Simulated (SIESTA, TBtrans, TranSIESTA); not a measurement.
**Green-function transport: Pt chain with one bond drawn out by 2.0 Å**

Wanted: T(E) and the current-voltage curve of Pt chain with one bond drawn out by 2.0 Å. The current runs along the third cell vector; the first and last atoms are layers of the leads.

Program: SIESTA 5.4.2, TranSIESTA 5.4.2 and TBtrans 5.4.2. Level of theory: LDA, numerical atomic orbitals (DZP), PseudoDojo norm-conserving files converted to PSML; Green functions with half-infinite leads, in the first sound run; inputs show where later runs differ. Results are calculated unless marked as measured.

## Step 1: Set-up

The cell holds 12 atoms: 12 Pt. Cell: a = 9.000 Å, b = 9.000 Å, c = 30.800 Å, α = 90.0°, β = 90.0°, γ = 90.0°. Regions: left electrode layer, 4 atoms (4 Pt); scattering region, 4 atoms (4 Pt); right electrode layer, 4 atoms (4 Pt). Vacuum lies along a and b. The structure's axis is c.

As a file:

```
Pt
1.0
     9.00000    0.00000    0.00000
     0.00000    9.00000    0.00000
     0.00000    0.00000   30.80000
Pt
12
Direct
  0.50000 0.50000 0.03896
  0.50000 0.50000 0.11688
  0.50000 0.50000 0.19481
  0.50000 0.50000 0.27273
  0.50000 0.50000 0.35065
  0.50000 0.50000 0.42857
  0.50000 0.50000 0.57143
  0.50000 0.50000 0.64935
  0.50000 0.50000 0.72727
  0.50000 0.50000 0.80519
  0.50000 0.50000 0.88312
  0.50000 0.50000 0.96104
```

## Step 2: The electrode

First the electrode alone: a periodic run of one principal layer, saved for the self-energies. Its Fermi level is the reference for all that follows.

The input, ELEC.fdf:

```
SystemLabel ELEC
NumberOfAtoms 4
NumberOfSpecies 1
%block ChemicalSpeciesLabel
  1 78 Pt
%endblock ChemicalSpeciesLabel
LatticeConstant 1.0 Ang
%block LatticeVectors
  9.000000 0.000000 0.000000
  0.000000 9.000000 0.000000
  0.000000 0.000000 9.600000
%endblock LatticeVectors
AtomicCoordinatesFormat Ang
%block AtomicCoordinatesAndAtomicSpecies
  4.500000 4.500000 1.200000 1
  4.500000 4.500000 3.600000 1
  4.500000 4.500000 6.000000 1
  4.500000 4.500000 8.400000 1
%endblock AtomicCoordinatesAndAtomicSpecies
XC.Functional LDA
XC.Authors PW92
PAO.BasisSize DZP
PAO.EnergyShift 0.01 Ry
PAO.SplitNorm 0.15
Mesh.Cutoff 300 Ry
ElectronicTemperature 300 K
Spin non-polarized
MaxSCFIterations 200
SCF.MustConverge true
SCF.DM.Tolerance 0.0001
SCF.H.Tolerance 0.001 eV
SCF.Mixer.Method Pulay
SCF.Mixer.Weight 0.1
SCF.Mixer.History 10
WriteMullikenPop 1
%block kgrid.MonkhorstPack
  1 0 0 0.0
  0 1 0 0.0
  0 0 32 0.0
%endblock kgrid.MonkhorstPack
Diag.ParallelOverK true
TS.HS.Save true
TS.DE.Save true
```

Run with:

```sh
$ OMP_NUM_THREADS=1 mpirun -n 4 siesta ELEC.fdf > main.lead.out
```

The program printed:

```text
[set-up: chosen lines alone; mixer, timer, moment and ruler lines and repeats of a warning are left out throughout]
                           *  WELCOME TO SIESTA  *
reinit: Reading from file ELEC.fdf
reinit: System Label: ELEC
Semicore shell(s) with  8 electrons included in the valence for Pt
%block PAO.Basis                 # Define Basis set
# WARNING: This information might be incomplete!
Pt                    5                    # Species label, number of l-shells
 n=5   0   1                         # n, l, Nzeta
   2.496
   1.000
 n=6   0   2                         # n, l, Nzeta
   6.317      4.612
   1.000      1.000
 n=5   1   1                         # n, l, Nzeta
   2.949
   1.000
 n=6   1   1                         # n, l, Nzeta
   6.317
   1.000
 n=5   2   2                         # n, l, Nzeta
   4.859      3.277
   1.000      1.000
%endblock PAO.Basis
siesta: System type = chain
initatomlists: Number of atoms, orbitals, and projectors:      4    76   128
redata: Spin configuration                          = none
redata: Mesh Cutoff                                 =   300.0000 Ry
redata: Max. number of SCF Iter                     =      200
Total number of electrons:    72.000000
siesta: k-grid: Number of k-points = 17
Attempting to read DM from file... Failed...
InitMesh: MESH = 96 x 96 x 108 = 995328
InitMesh: Mesh cutoff (required, used) =   300.000   314.456 Ry
[...]
iscf     Eharris(eV)        E_KS(eV)     FreeEng(eV)     dDmax    Ef(eV) dHmax(eV)
   scf:    1   -14136.295019   -14182.087248   -14182.099737  1.647883 -1.891718 17.523583
   scf:    2   -14200.481396   -14191.790891   -14191.804072  0.391417 -2.796935 12.651872
   scf:    3   -14206.401863   -14202.223906   -14202.236734  0.885741 -5.341185  0.612431
   scf:    4   -14202.027015   -14202.167602   -14202.180883  0.092279 -5.669778  1.087008
   scf:    5   -14202.281707   -14202.247851   -14202.260906  0.064520 -5.461992  0.033174
   scf:    6   -14202.246471   -14202.247240   -14202.260386  0.003400 -5.474860  0.089298
   scf:    7   -14202.247924   -14202.247914   -14202.261011  0.009743 -5.448822  0.029124
   scf:    8   -14202.247929   -14202.247932   -14202.261058  0.001309 -5.454091  0.005817
mix: Pulay -- inversion failed, > SVD [rank/size] 4 / 7
   scf:    9   -14202.247928   -14202.247930   -14202.261060  0.000194 -5.454865  0.002455
   scf:   10   -14202.247931   -14202.247930   -14202.261060  0.000009 -5.454970  0.002271
   scf:   11   -14202.247931   -14202.247931   -14202.261060  0.000010 -5.455076  0.002048
   scf:   12   -14202.247930   -14202.247930   -14202.261060  0.000147 -5.455552  0.000564
   scf:   13   -14202.247934   -14202.247932   -14202.261060  0.000058 -5.456042  0.000083
SCF Convergence by DM+H criterion
max |DM_out - DM_in|         :     0.0000581250
max |H_out - H_in|      (eV) :     0.0000828344
SCF cycle converged after 13 iterations
[...]
siesta: E_KS(eV) =           -14202.2479
[...]
Max    0.000000    constrained
[...]
siesta: Final energy (eV):
siesta:  Band Struct. =   -2478.047453
siesta:       Kinetic =    4069.674136
siesta:       Hartree =   10331.381150
siesta:         Edftu =       0.000000
siesta:       Eso     =       0.000000
siesta:    Ext. field =       0.000000
siesta:         Exch. =   -2355.610852
siesta:         Corr. =    -206.511046
siesta:     Bulk bias =       0.000000
siesta:   Exch.-corr. =   -2562.121898
siesta:  Ion-electron =  -25368.672936
siesta:       Ion-ion =    -672.508383
siesta:       Ekinion =       0.000000
siesta: D3 dispersion =       0.000000
siesta:         Total =  -14202.247932
siesta:         Fermi =      -5.456042
[...]
WARNING: BASIS_ENTHALPY and BASIS_HARRIS_ENTHALPY files are deprecated. They will be removed in future releases.
[...]
Mulliken Atomic Populations:
Atom #   charge [q] valence [e]  Species
     1    -0.000000   18.000000  Pt
     2    -0.000000   18.000000  Pt
     3     0.000000   18.000000  Pt
     4     0.000000   18.000000  Pt
--------------------
 Total     0.000000
[...]
Job completed
Job completed
```

Wall time 2.5 s (4 MPI ranks of Arm Neoverse V2, shared host); peak memory 0.68 GiB.

This step gave:

```yaml
free_energy: -14202.2611 eV
fermi_energy: -5.456 eV
orbitals: 76
largest_coupling_past_the_next_principal_layer: 0 eV
```

SIESTA lists orbital radii in bohr. The longest on the lead's atoms, 6.32 bohr, is 3.34 Å, so two such orbitals overlap up to 6.69 Å; the nearest atoms of layers two apart are 12.00 Å apart. The projectors of the pseudopotentials let the Hamiltonian reach a little farther than the overlap.

A principal layer may touch only the next one. The stored Hamiltonian has no element past the next layer.

## Step 3: The junction at zero bias

This step: LDA, numerical atomic orbitals (DZP), PseudoDojo norm-conserving files converted to PSML; open system by non-equilibrium Green functions (TranSIESTA 5.4.2).

The scattering region is made self-consistent with the leads attached; the density comes from a contour in the complex plane, and the charge is free to flow in or out.

The input, DEV.fdf:

```
SystemLabel DEV
NumberOfAtoms 12
NumberOfSpecies 1
%block ChemicalSpeciesLabel
  1 78 Pt
%endblock ChemicalSpeciesLabel
LatticeConstant 1.0 Ang
%block LatticeVectors
  9.000000 0.000000 0.000000
  0.000000 9.000000 0.000000
  0.000000 0.000000 30.800000
%endblock LatticeVectors
AtomicCoordinatesFormat Ang
%block AtomicCoordinatesAndAtomicSpecies
  4.500000 4.500000 1.200000 1
  4.500000 4.500000 3.600000 1
  4.500000 4.500000 6.000000 1
  4.500000 4.500000 8.400000 1
  4.500000 4.500000 10.800000 1
  4.500000 4.500000 13.200000 1
  4.500000 4.500000 17.600000 1
  4.500000 4.500000 20.000000 1
  4.500000 4.500000 22.400000 1
  4.500000 4.500000 24.800000 1
  4.500000 4.500000 27.200000 1
  4.500000 4.500000 29.600000 1
%endblock AtomicCoordinatesAndAtomicSpecies
XC.Functional LDA
XC.Authors PW92
PAO.BasisSize DZP
PAO.EnergyShift 0.01 Ry
PAO.SplitNorm 0.15
Mesh.Cutoff 300 Ry
ElectronicTemperature 300 K
Spin non-polarized
MaxSCFIterations 200
SCF.MustConverge true
SCF.DM.Tolerance 0.002
SCF.H.Tolerance 0.03 eV
TS.SCF.DM.Tolerance 0.0001
TS.SCF.H.Tolerance 2.205e-04 Ry
SCF.Mixer.Method Pulay
SCF.Mixer.Weight 0.1
SCF.Mixer.History 10
WriteMullikenPop 1
%block kgrid.MonkhorstPack
  1 0 0 0.0
  0 1 0 0.0
  0 0 5 0.0
%endblock kgrid.MonkhorstPack
%block TS.Elecs
  Left
  Right
%endblock TS.Elecs
%block TS.Elec.Left
  HS ELEC.TSHS
  DM-init bulk
  chemical-potential Left
  semi-inf-direction -A3
  electrode-position 1
  bulk true
  Eta 0.0001 eV
  Out-of-core true
  tbt.Out-of-core false
%endblock TS.Elec.Left
%block TS.Elec.Right
  HS ELEC.TSHS
  DM-init bulk
  chemical-potential Right
  semi-inf-direction +A3
  electrode-position end -1
  bulk true
  Eta 0.0001 eV
  Out-of-core true
  tbt.Out-of-core false
%endblock TS.Elec.Right
%block TS.ChemPots
  Left
  Right
%endblock TS.ChemPots
%block TS.ChemPot.Left
  mu V/2
  contour.eq
    begin
      C-Left
      T-Left
    end
%endblock TS.ChemPot.Left
%block TS.Contour.C-Left
  part circle
  from -120.0 eV + V/2 to -10 kT + V/2
  points 40
  method g-legendre
%endblock TS.Contour.C-Left
%block TS.Contour.T-Left
  part tail
  from prev to inf
  points 10
  method g-fermi
%endblock TS.Contour.T-Left
%block TS.ChemPot.Right
  mu -V/2
  contour.eq
    begin
      C-Right
      T-Right
    end
%endblock TS.ChemPot.Right
%block TS.Contour.C-Right
  part circle
  from -120.0 eV - V/2 to -10 kT - V/2
  points 40
  method g-legendre
%endblock TS.Contour.C-Right
%block TS.Contour.T-Right
  part tail
  from prev to inf
  points 10
  method g-fermi
%endblock TS.Contour.T-Right
TS.Elecs.Neglect.Principal true
TS.Contours.Eq.Pole 2.5 eV
%block TS.Contours.nEq
  neq
%endblock TS.Contours.nEq
%block TS.Contour.nEq.neq
  part line
  from -|V|/2 - 5 kT to |V|/2 + 5 kT
  delta 0.02 eV
  method mid-rule
%endblock TS.Contour.nEq.neq
SaveElectrostaticPotential true
DM.UseSaveDM true
SolutionMethod transiesta
TS.Voltage 0 eV
TS.SCF.dQ.Converge false
TS.Contours.nEq.Eta 0.005 eV
```

Run with:

```sh
$ OMP_NUM_THREADS=1 mpirun -n 4 siesta DEV.fdf > main.scf0.out
```

The program printed:

```text
[set-up: chosen lines alone; mixer, timer, moment and ruler lines and repeats of a warning are left out throughout]
                           *  WELCOME TO SIESTA  *
reinit: Reading from file DEV.fdf
reinit: System Label: DEV
Semicore shell(s) with  8 electrons included in the valence for Pt
# WARNING: This information might be incomplete!
siesta: System type = chain
initatomlists: Number of atoms, orbitals, and projectors:     12   228   384
redata: Spin configuration                          = none
redata: Mesh Cutoff                                 =   300.0000 Ry
redata: Max. number of SCF Iter                     =      200
Total number of electrons:   216.000000
siesta: k-grid: Number of k-points = 3
ts: Voltage                                         =    0.0000 Volts
ts: Electronic temperature                          =  300.000000 K
ts: Solution method                                 =    BTD
ts:           >> Electrodes <<
ts: >> Left
ts:   Semi-infinite direction for electrode         = negative wrt. E3
ts:   Chemical shift                                =    0.000000 eV
ts:   Electronic temperature                        =  300.000000 K
ts:   Bulk H, S in electrode region                 =    T
ts: >> Right
ts:   Semi-infinite direction for electrode         = positive wrt. E3
ts:   Chemical shift                                =    0.000000 eV
ts:   Electronic temperature                        =  300.000000 K
ts:   Bulk H, S in electrode region                 =    T
ts:            >> Residual contour <<
ts:    Number of poles                              =   16
ts:          >> Equilibrium contour <<
 Left principal cell is perfect!
 Right principal cell is perfect!
Attempting to read DM, EDM from TSDE file... Failed...
Attempting to read DM from file... Failed...
transiesta: Initialization run using siesta
InitMesh: MESH = 96 x 96 x 324 = 2985984
InitMesh: Mesh cutoff (required, used) =   300.000   305.837 Ry
[...]
iscf     Eharris(eV)        E_KS(eV)     FreeEng(eV)     dDmax    Ef(eV) dHmax(eV)
   scf:    1   -42408.730793   -42543.423553   -42543.515679  2.223208 -1.984648 19.130080
   scf:    2   -42564.033553   -42563.482709   -42563.495532  0.718085 -2.707598 29.364682
   scf:    3   -42448.998043   -42515.175185   -42515.261274  0.287554 -2.233631 54.985193
   scf:    4   -41803.644313   -42254.309834   -42254.512273  2.009493 -4.627301108.567105
   scf:    5   -42531.980709   -42585.209160   -42585.320503  1.568559 -5.485628 18.383254
   scf:    6   -42588.834575   -42596.556369   -42596.672657  0.282385 -5.452137 11.533101
   scf:    7   -42596.649503   -42596.606169   -42596.723123  0.005256 -5.451235 11.822665
   scf:    8   -42605.793397   -42602.523095   -42602.627042  0.224002 -5.470547  5.585342
   scf:    9   -42601.914327   -42603.178755   -42603.280790  0.227934 -5.548299  3.290341
   scf:   10   -42599.891309   -42602.625115   -42602.726534  0.089258 -5.552987  5.546541
   scf:   11   -42603.521044   -42603.132110   -42603.234750  0.027816 -5.558416  3.970259
   scf:   12   -42603.554382   -42603.377377   -42603.480409  0.022734 -5.563582  3.150799
   scf:   13   -42602.290921   -42603.375148   -42603.494684  0.067773 -5.577113  2.774164
   scf:   14   -42603.661085   -42603.557141   -42603.674704  0.026208 -5.557302  1.917522
   scf:   15   -42603.652822   -42603.608898   -42603.725059  0.004463 -5.557756  1.401313
   scf:   16   -42603.676724   -42603.669216   -42603.781905  0.009325 -5.558532  0.166364
   scf:   17   -42603.667053   -42603.668669   -42603.781714  0.002777 -5.560008  0.253222
   scf:   18   -42603.670148   -42603.669526   -42603.782614  0.002323 -5.562057  0.159107
   scf:   19   -42603.670053   -42603.670072   -42603.783238  0.001807 -5.564676  0.014347
SCF Convergence by DM+H criterion
max |DM_out - DM_in|         :     0.0018069134
max |H_out - H_in|      (eV) :     0.0143470465
SCF cycle converged after 19 iterations
[...]
*  WELCOME TO TRANSIESTA  *
[...]
transiesta: Initializing bulk DM in electrodes.
[...]
transiesta: Charge distribution, target =    216.00000
Total charge                  [Q]  :    215.95834
Device                        [D]  :     71.17285
Left                          [E1] :    71.24045
Left                 / device [C1] :     0.77252
Right                         [E2] :    71.24045
Right                / device [C2] :     0.77253
Other                         [O]  :      0.75955
Excess charge                [dQ]  : -4.16615E-02
ts-q:         D        E1        C1        E2        C2         dQ
ts-q:    70.753    71.240     0.813    71.240     0.813 -0.381E+00
[...]
iscf     Eharris(eV)        E_KS(eV)     FreeEng(eV)     dDmax    Ef(eV) dHmax(eV)
ts-scf:    1   -52438.771609   -52438.719817   -52438.719817  0.090823 -5.564676  3.692596
ts-q:    73.712    71.240     0.773    71.240     0.779  0.250E+01
ts-scf:    2   -52404.734353   -52439.962412   -52439.962412  0.367840 -5.564676 22.931075
ts-q:    71.339    71.240     0.796    71.240     0.797  0.173E+00
ts-scf:    3   -52429.938275   -52440.744570   -52440.744570  0.286502 -5.564676  2.941398
ts-q:    71.310    71.240     0.796    71.240     0.796  0.142E+00
ts-scf:    4   -52440.249836   -52440.541040   -52440.541040  0.026116 -5.564676  1.711061
ts-q:    71.023    71.240     0.788    71.240     0.787 -0.161E+00
ts-scf:    5   -52434.992307   -52437.966919   -52437.966919  0.051406 -5.564676  1.666827
ts-q:    71.070    71.240     0.783    71.240     0.783 -0.124E+00
ts-scf:    6   -52437.245822   -52437.602974   -52437.602974  0.011749 -5.564676  1.046138
ts-q:    71.205    71.240     0.784    71.240     0.784  0.138E-01
ts-scf:    7   -52438.945473   -52438.295482   -52438.295482  0.027611 -5.564676  0.594834
ts-q:    71.177    71.240     0.786    71.240     0.786 -0.108E-01
ts-scf:    8   -52437.291472   -52437.797032   -52437.797032  0.009058 -5.564676  0.190413
ts-q:    71.012    71.240     0.786    71.240     0.786 -0.175E+00
ts-scf:    9   -52435.579041   -52436.773882   -52436.773882  0.029870 -5.564676  1.690074
ts-q:    71.142    71.240     0.787    71.240     0.787 -0.444E-01
ts-scf:   10   -52438.525203   -52437.659628   -52437.659628  0.020846 -5.564676  0.147180
ts-q:    71.190    71.240     0.787    71.240     0.787  0.362E-02
ts-scf:   11   -52438.212273   -52437.936383   -52437.936383  0.008172 -5.564676  0.377875
ts-q:    71.142    71.240     0.786    71.240     0.786 -0.453E-01
ts-scf:   12   -52437.335555   -52437.645060   -52437.645060  0.006610 -5.564676  0.169113
ts-q:    71.157    71.240     0.786    71.240     0.786 -0.296E-01
ts-scf:   13   -52437.858128   -52437.750368   -52437.750368  0.002203 -5.564676  0.001972
ts-q:    71.157    71.240     0.786    71.240     0.786 -0.300E-01
ts-scf:   14   -52437.746675   -52437.748558   -52437.748558  0.000060 -5.564676  0.003146
ts-q:    71.157    71.240     0.786    71.240     0.786 -0.299E-01
ts-scf:   15   -52437.750026   -52437.749285   -52437.749285  0.000049 -5.564676  0.002123
SCF Convergence by DM+H criterion
max |DM_out - DM_in|         :     0.0000488666
max |H_out - H_in|      (eV) :     0.0021231359
     Q(TS) - Q(dev)          :    -0.0298837592
SCF cycle converged after 15 iterations
[...]
siesta: E_KS(eV) =           -42603.1720
[...]
Max    1.812603    constrained
[...]
Max    1.812603    constrained
[...]
transiesta: Charge distribution, target =    216.00000
Total charge                  [Q]  :    215.97012
Device                        [D]  :     71.15686
Left                          [E1] :    71.24045
Left                 / device [C1] :     0.78641
Right                         [E2] :    71.24045
Right                / device [C2] :     0.78641
Other                         [O]  :      0.75955
Excess charge                [dQ]  : -2.98838E-02
[...]
siesta: Final energy (eV):
siesta:  Band Struct. =   -7431.443780
siesta:       Kinetic =   12215.965690
siesta:       Hartree =   30895.879001
siesta:         Edftu =       0.000000
siesta:       Eso     =       0.000000
siesta:    Ext. field =       0.000000
siesta:         Exch. =   -7065.794260
siesta:         Corr. =    -619.364705
siesta:     Bulk bias =       0.000000
siesta:   Exch.-corr. =   -7685.158965
siesta:  Ion-electron =  -75915.271371
siesta:       Ion-ion =   -2114.586339
siesta:       Ekinion =       0.000000
siesta: D3 dispersion =       0.000000
siesta:         Total =  -42603.171983
ts:         E-dN  =       0.000000
ts:     Band Stru =   -2473.139814
ts:       Kinetic =    4082.569281
ts:      Ion-elec =  -77616.452264
ts:         Total =  -52437.749285
siesta:         Fermi =      -5.564676
siesta: Atomic forces (eV/Ang):
siesta:      1    0.000000   -0.000000   -0.002286
siesta:      2   -0.000000   -0.000000   -0.007621
siesta:      3    0.000000    0.000000    0.214341
siesta:      4   -0.000000   -0.000000    0.841799
siesta:      5   -0.000000    0.000000   -0.512169
siesta:      6    0.000000    0.000000   -1.812603
siesta:      7   -0.000000    0.000000    1.812389
siesta:      8    0.000000    0.000000    0.512238
siesta:      9    0.000000    0.000000   -0.841680
siesta:     10   -0.000000   -0.000000   -0.214327
siesta:     11    0.000000    0.000000    0.007626
siesta:     12   -0.000000   -0.000000    0.002292
siesta: ----------------------------------------
siesta:    Tot    0.000000    0.000000   -0.000000
[...]
WARNING: BASIS_ENTHALPY and BASIS_HARRIS_ENTHALPY files are deprecated. They will be removed in future releases.
[...]
Mulliken Atomic Populations:
Atom #   charge [q] valence [e]  Species
     1    -0.000000   18.000000  Pt
     2    -0.000000   18.000000  Pt
     3    -0.000851   18.000851  Pt
     4    -0.012577   18.012577  Pt
     5    -0.039231   18.039231  Pt
     6     0.067614   17.932386  Pt
     7     0.067581   17.932419  Pt
     8    -0.039228   18.039228  Pt
     9    -0.012575   18.012575  Pt
    10    -0.000851   18.000851  Pt
    11     0.000000   18.000000  Pt
    12     0.000000   18.000000  Pt
--------------------
 Total     0.029884
[...]
dhscf: Vacuum level (max, mean) =    0.152636    0.002066 eV
[...]
Job completed
Job completed
```

Wall time 13 s (4 MPI ranks); peak memory 1.1 GiB.

This step gave:

```
orbitals                         : 228
excess charge of the open region : -0.0299 e
```

The open region is not held to a fixed charge; it ends 0.030 electron under neutrality, which is small. The largest force on an atom between the electrode layers and over 3 Å from them is 1.8 eV/Å, so this geometry lies well off its minimum at this level.

(Continued in part 2 of 5.)

[Logs are printed without paths, hosts, clocks, repeated set-up lines and the standing remarks that a program may print on its own settings, such as how far it seeks lower states.]

[Hosts, paths, dates, database ids (printed as entryN), source tags and the programs' standing remarks are cut or masked in the printed files.]

[The hand estimate by Mott's formula is printed only where it lies within 25 % of the full integral.]
